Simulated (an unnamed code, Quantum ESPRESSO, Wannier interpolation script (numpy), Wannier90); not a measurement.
# Spin Hall response of honeycomb sheet of PBi, part 2 of 2

How well does honeycomb sheet of PBi turn a charge current into a spin current?

unnamed code; PBE, plane waves, spinors with spin–orbit coupling; Wannier interpolation.

So far. Step 4 (The state with spin–orbit coupling): The run, held to time reversal, converged; its Fermi energy lies at -0.55 eV on this program's zero. Step 5 (Topological invariants): The Z₂ index is 0: no edge states are protected by time reversal.

## (6) Overlaps and projections

Level of this step: PBE plane-wave DFT on spinors with spin-orbit coupling, norm-conserving fully relativistic potentials; Wannier functions (unnamed code).

The dense sums are done on a tight-binding model made from this coarse mesh. The frozen window covers the Fermi energy, where the model has to be best; the outer window reaches high to give the trial orbitals states to project on.

Trial orbitals: P 3s, P 3p, Bi 6s and Bi 6p (16 spinor functions). The windows are counted from -0.52 eV, midway between the highest filled and the lowest empty state of the run before: outer to 10.0 eV above it, frozen to 2.9 eV.

input.yaml reads:

```yaml
crystal:
  lattice:
    - [3.8831031425, 0.0, 0.0]
    - [-1.9415515712, 3.3628659669, 0.0]
    - [0.0, 0.0, 14.4]
  atoms:
    - { symbol: P, position: [0.3333333333, 0.6666666667, 0.5511622607] }
    - { symbol: Bi, position: [0.6666666667, 0.3333333333, 0.4488377393] }
kpoints:
  mp_grid: { grid: [6, 6, 1] }
scf:
  occupations: { method: fermi_dirac, width: 0.05 }
  n_extra_bands: 8
  max_iter: 120
hamiltonian:
  xc: pbe
  pseudopotentials: { kind: nc_fr }
magnetization:
  noncollinear: true
  spin_orbit: true
basis:
  ecutwfc: 720.0
checkpoint:
  read: ck
  post_process_only: true
output:
  wannier:
    kmesh: [4, 4, 1]
    projections:
      - { species: P, l: s, shell: 3 }
      - { species: P, l: p, shell: 3 }
      - { species: Bi, l: s, shell: 6 }
      - { species: Bi, l: p, shell: 6 }
    seedname: w
    disentanglement:
      window: [-13.92, 9.48]
      frozen_window: [-13.92, 2.41]
      conv_tol: 1.0e-07
      mix: 1.0
    minimise: true
    conv_tol: 1.0e-05
    max_iter: 1500
    write_tb: true
```

Command:

```console
dft run input.yaml --threads 4 --pin off --max-ram 10240MiB --backend cpu --events-out ev --progress --plain --runs-dir out
```

Numbers of over 12 decimals in the logs are rounded to 6 here.

Output:

```text
[...]
Crystal: 2 atoms, lattice volume = 188.040 Å³
Basis set: ecut = 720 eV, 8301 PW (Γ)
Bands: 28, of which v1, the nominal top of the filled ones, is band 20 counted from 1 (19 counted from 0)
Symmetry: 6 space group operations + 6 with time reversal
[...]
k-points: 7 of 36 (time reversal used)
Projection manifold: j_resolved (fully-relativistic pseudo-atomic orbitals)
[...]
SCF 1: post-processed at a frozen density
[...]
WARN: eigensolver did not converge in 6 slots of this pass, the one above among them; of largest residual over every band (k=4): 2 band(s) unlocked (lowest unlocked band 26, counted from 0; max residual 2.45e-3 eV among the unlocked bands, 2.45e-3 eV over every band); of lowest unlocked band (k=1): band 25
the Wannier pass solved 6 of the 16 points of its mesh, and has the states at the others by symmetry: states obtained by the crystal's operations at points that were solved too leave a residual of 1.45e-13 eV (read by the count's bands and the next), within 6.67e-6 eV
[...]
post-processed at a frozen density (a non-self-consistent diagonalisation pass)
Frozen density: held to its close (this run's Kohn–Sham map moves it by 1.000 times the closing residual that it is held to, a close tighter than 2.5e-8 e/Å³ being held as that figure; up to 4 times is held)
Magnetization: |M| = 0.0000 μB,  M = (+0.0000, +0.0000, +0.0000) μB
Absolute magnetization: 0.0000 μB (∫|m|)
  site 0: m = (+0.0000, +0.0000, +0.0000) μB, |m| = 0.0000 μB  (R = 1.11 Å)
  site 1: m = (+0.0000, +0.0000, +0.0000) μB, |m| = 0.0000 μB  (R = 1.11 Å)
Free energy (F): -2409.568097 eV
[...]
Internal energy: -2409.568096 eV  (E = F + TS)
E sigma→0 (E₀):  -2409.568096 eV
Entropy (-TS):   -0.000001 eV (-0.000 meV/atom)
Fermi energy:    -0.549105 eV
[...]
--- Band table (eV; the first three rows and the last of 7) ---
  k-point 0: bands = [... 16 lower, -1.3205, -1.3205, -1.1114, -1.1114, 0.0909, 0.0909, 1.7098, 1.7098, ... 4 higher]
  k-point 1: bands = [... 16 lower, -2.1628, -1.8468, -1.4491, -1.4053, 0.5653, 0.7590, 1.6178, 2.3313, ... 4 higher]
  k-point 2: bands = [... 16 lower, -2.8468, -2.5430, -1.9439, -1.7355, 0.0782, 0.4373, 1.8780, 2.4860, ... 4 higher]
  k-point 6: bands = [... 16 lower, -3.6117, -2.8627, -2.8338, -2.6873, 0.4512, 0.9195, 2.0501, 2.7398, ... 4 higher]
Wannier search: line search 1 of at most 1500: gauge-dependent spread (as the search counts it) 10.2666274 Å², largest recent change 2.0e0 Å² and fall left 3.2e-2 Å² against conv_tol 1.0e-5 Å², 0 stops escaped
```

Run time: 16 s. Hardware: 4 threads of Intel Xeon Platinum 8375C at 2.90GHz (Ice Lake), shared host; peak memory 1.2 GiB; 62 s of CPU time.

Numbers from this step:

```
gauge-invariant spread                         : 24.94 Å²
total spread                                   : 30.24 Å²
line searches of the spread                    : 50
subspace iterations                            : 14
mean miss of frozen states between mesh points : 0.01347 eV
```

The run warns that some states missed the solver's threshold; the test on the path below shows whether that reached the model.

## (7) Sums over the zone

Now the model is summed over the zone. Several meshes show the convergence; the finer ones use the symmetry of the state to skip equivalent points.

A script picks the subspace from the projections, lowers the spread by a short descent, and takes spin and orbital operators from the orthonormalised projections. Pairs of states closer than 0.02 eV are damped in the spin and orbital sums (the key broadening serves the optics alone). Meshes are rounded to multiples of the Wannier mesh, and the results are averaged over the point group, which imposes its zeros and equalities. The tops of the windows are set anew from the energies on the Wannier mesh. The cell holds 14.4 Å along the normal, vacuum included. Logs give S/cm of that cell; tables and results give the sheet's conductance, and components with a current or field along the normal have no meaning.

berry.in reads:

```
seed = w
model = projections
fermi_energy = -0.52226
temperature = 100
threads = 4
meshes = 48 48 1  104 104 1  156 156 1
reduce_mesh = true
outer_window = -13.92 9.23
frozen_window = -13.92 2.83
subspace_iterations = 15
spread_steps = 150
start = atomic
broadening = 0.1
plane = -0.5 -0.5 -0.0  1 0 0  0 1 0
plane_points = 61
bands_file = bands.tsv
path = 0 0 0  0.5 -0 -0  0.33333333 0.33333333 -0  0 0 0
check_window = 2.09
```

Command:

```console
python berry.py berry.in
```

Output:

```text
Wannier interpolation of Berry-phase quantities

 bands 44, functions 16, k-points 16 (4 4 1), neighbours 8
 states in the outer window: 32 to 33; frozen: 14 to 14
 subspace: Omega_I = 25.5953 A^2 after 14 iterations; least singular value of the projections 5.37e-01; spread descent 53 steps; share on the trial orbitals 0.9809
 total spread 32.2851 A^2
   n      centre (A)                     spread (A^2)
   1    0.0000    2.2828    7.3385     1.6045
   2    0.0000    2.2828    7.3385     1.6045
   3    0.0000    2.7425    8.2810     1.4863
   4    0.0000    2.7425    8.2810     1.4863
   5    0.0000    2.2982    7.9364     2.1570
   6    0.0000    2.2982    7.9364     2.1570
[...]
sums are averaged over 12 operations of the point group (6 with time reversal)

 bands on the path within 2.09 eV of the Fermi level: miss against the run's own, r.m.s. 58.6 meV, largest 204 meV (444 levels)
 model ready after 0 s

 anomalous Hall conductivity at the Fermi level (S/cm)
   mesh            T = 0: yz          zx          xy    |  T: yz          zx          xy       seconds   points summed
   48   48    1          0.0         0.0         0.0  |         0.0         0.0         0.0       0.3      2304
  104  104    1          0.0         0.0         0.0  |         0.0         0.0         0.0       0.2      1120
  156  156    1          0.0         0.0         0.0  |         0.0         0.0         0.0       0.3      2352
 mesh 48 48 1: spin Hall z:xy x:yz y:zx       5.0       5.4       5.4; orbital     -12.5       9.1      15.0; Nernst   0.000   0.000   0.000
 mesh 104 104 1: spin Hall z:xy x:yz y:zx       5.5       5.0       4.8; orbital     -16.3       8.9      15.9; Nernst   0.000   0.000   0.000
 mesh 156 156 1: spin Hall z:xy x:yz y:zx       5.5       5.0       4.8; orbital     -16.3       8.9      15.9; Nernst   0.000   0.000   0.000
 largest part removed by the averaging on the shifted mesh 48 48 1 (noise of model and mesh): ahc 0, shc 1, ohc 6

 at the Fermi level, T = 100 K: states below 10.000, density of states 0.000 /eV a cell
[...]
plasma energies xx yy zz (eV):    0.000    0.000    0.000
[...]
spin Hall conductivity ((hbar/e) S/cm); rows current, columns field
   x        -2.6        0.0        0.0
             0.0        2.6        5.0
             0.0       -4.8        0.0
   y         0.0        2.6       -5.0
             2.6        0.0        0.0
             4.8        0.0        0.0
   z         0.0        5.5        0.0
            -5.5        0.0        0.0
             0.0        0.0        0.0
 orbital (atom-centred) Hall conductivity ((hbar/e) S/cm); rows current, columns field
   x       -15.9        0.0        0.0
             0.0       15.9        8.9
             0.0      -15.9        0.0
   y         0.0       15.9       -8.9
            15.9        0.0        0.0
            15.9        0.0        0.0
   z         0.0      -16.3        0.0
            16.3        0.0        0.0
             0.0        0.0        0.0
[...]
curvature map on 61 x 61 points: largest |Omega| x y z (A^2)        2.3        2.2        1.7

 done after 2 s
```

The job ended after 1.9 s (4 threads; peak memory 0.09 GiB; 3.7 s of CPU time).

The model misses the run's bands near the Fermi energy by more than 50 meV r.m.s. or 400 meV, so its sums are not taken as properties.

This step gave:

```
least singular value of the projections            : 0.5366
miss along the path near the Fermi energy, r.m.s.  : 0.05862 eV
miss along the path near the Fermi energy, largest : 0.2037 eV
```

## (8) Outcome

* Hall conductivities: none obtained

No Hall value is taken from this chain: the model missed its limits, as told above.

[Logs and program files are shortened in this print: banners, set-up blocks, solver, clock and traceback lines can be left out without a mark of their own.]

[Logs are printed without paths, hosts, clocks, repeated set-up lines and the standing remarks that a program may print on its own settings, such as how far it seeks lower states.]

[Hosts, paths, dates, database ids (printed as entryN), source tags and the programs' standing remarks are cut or masked in the printed files.]

[Where a cell is said to come from a database of computed structures, the database is the Materials Project.]

[Lattice constants of own cells that a recipe calls measured were typed without a cited source.]

[This study's Quantum ESPRESSO runs used version 7.5.]
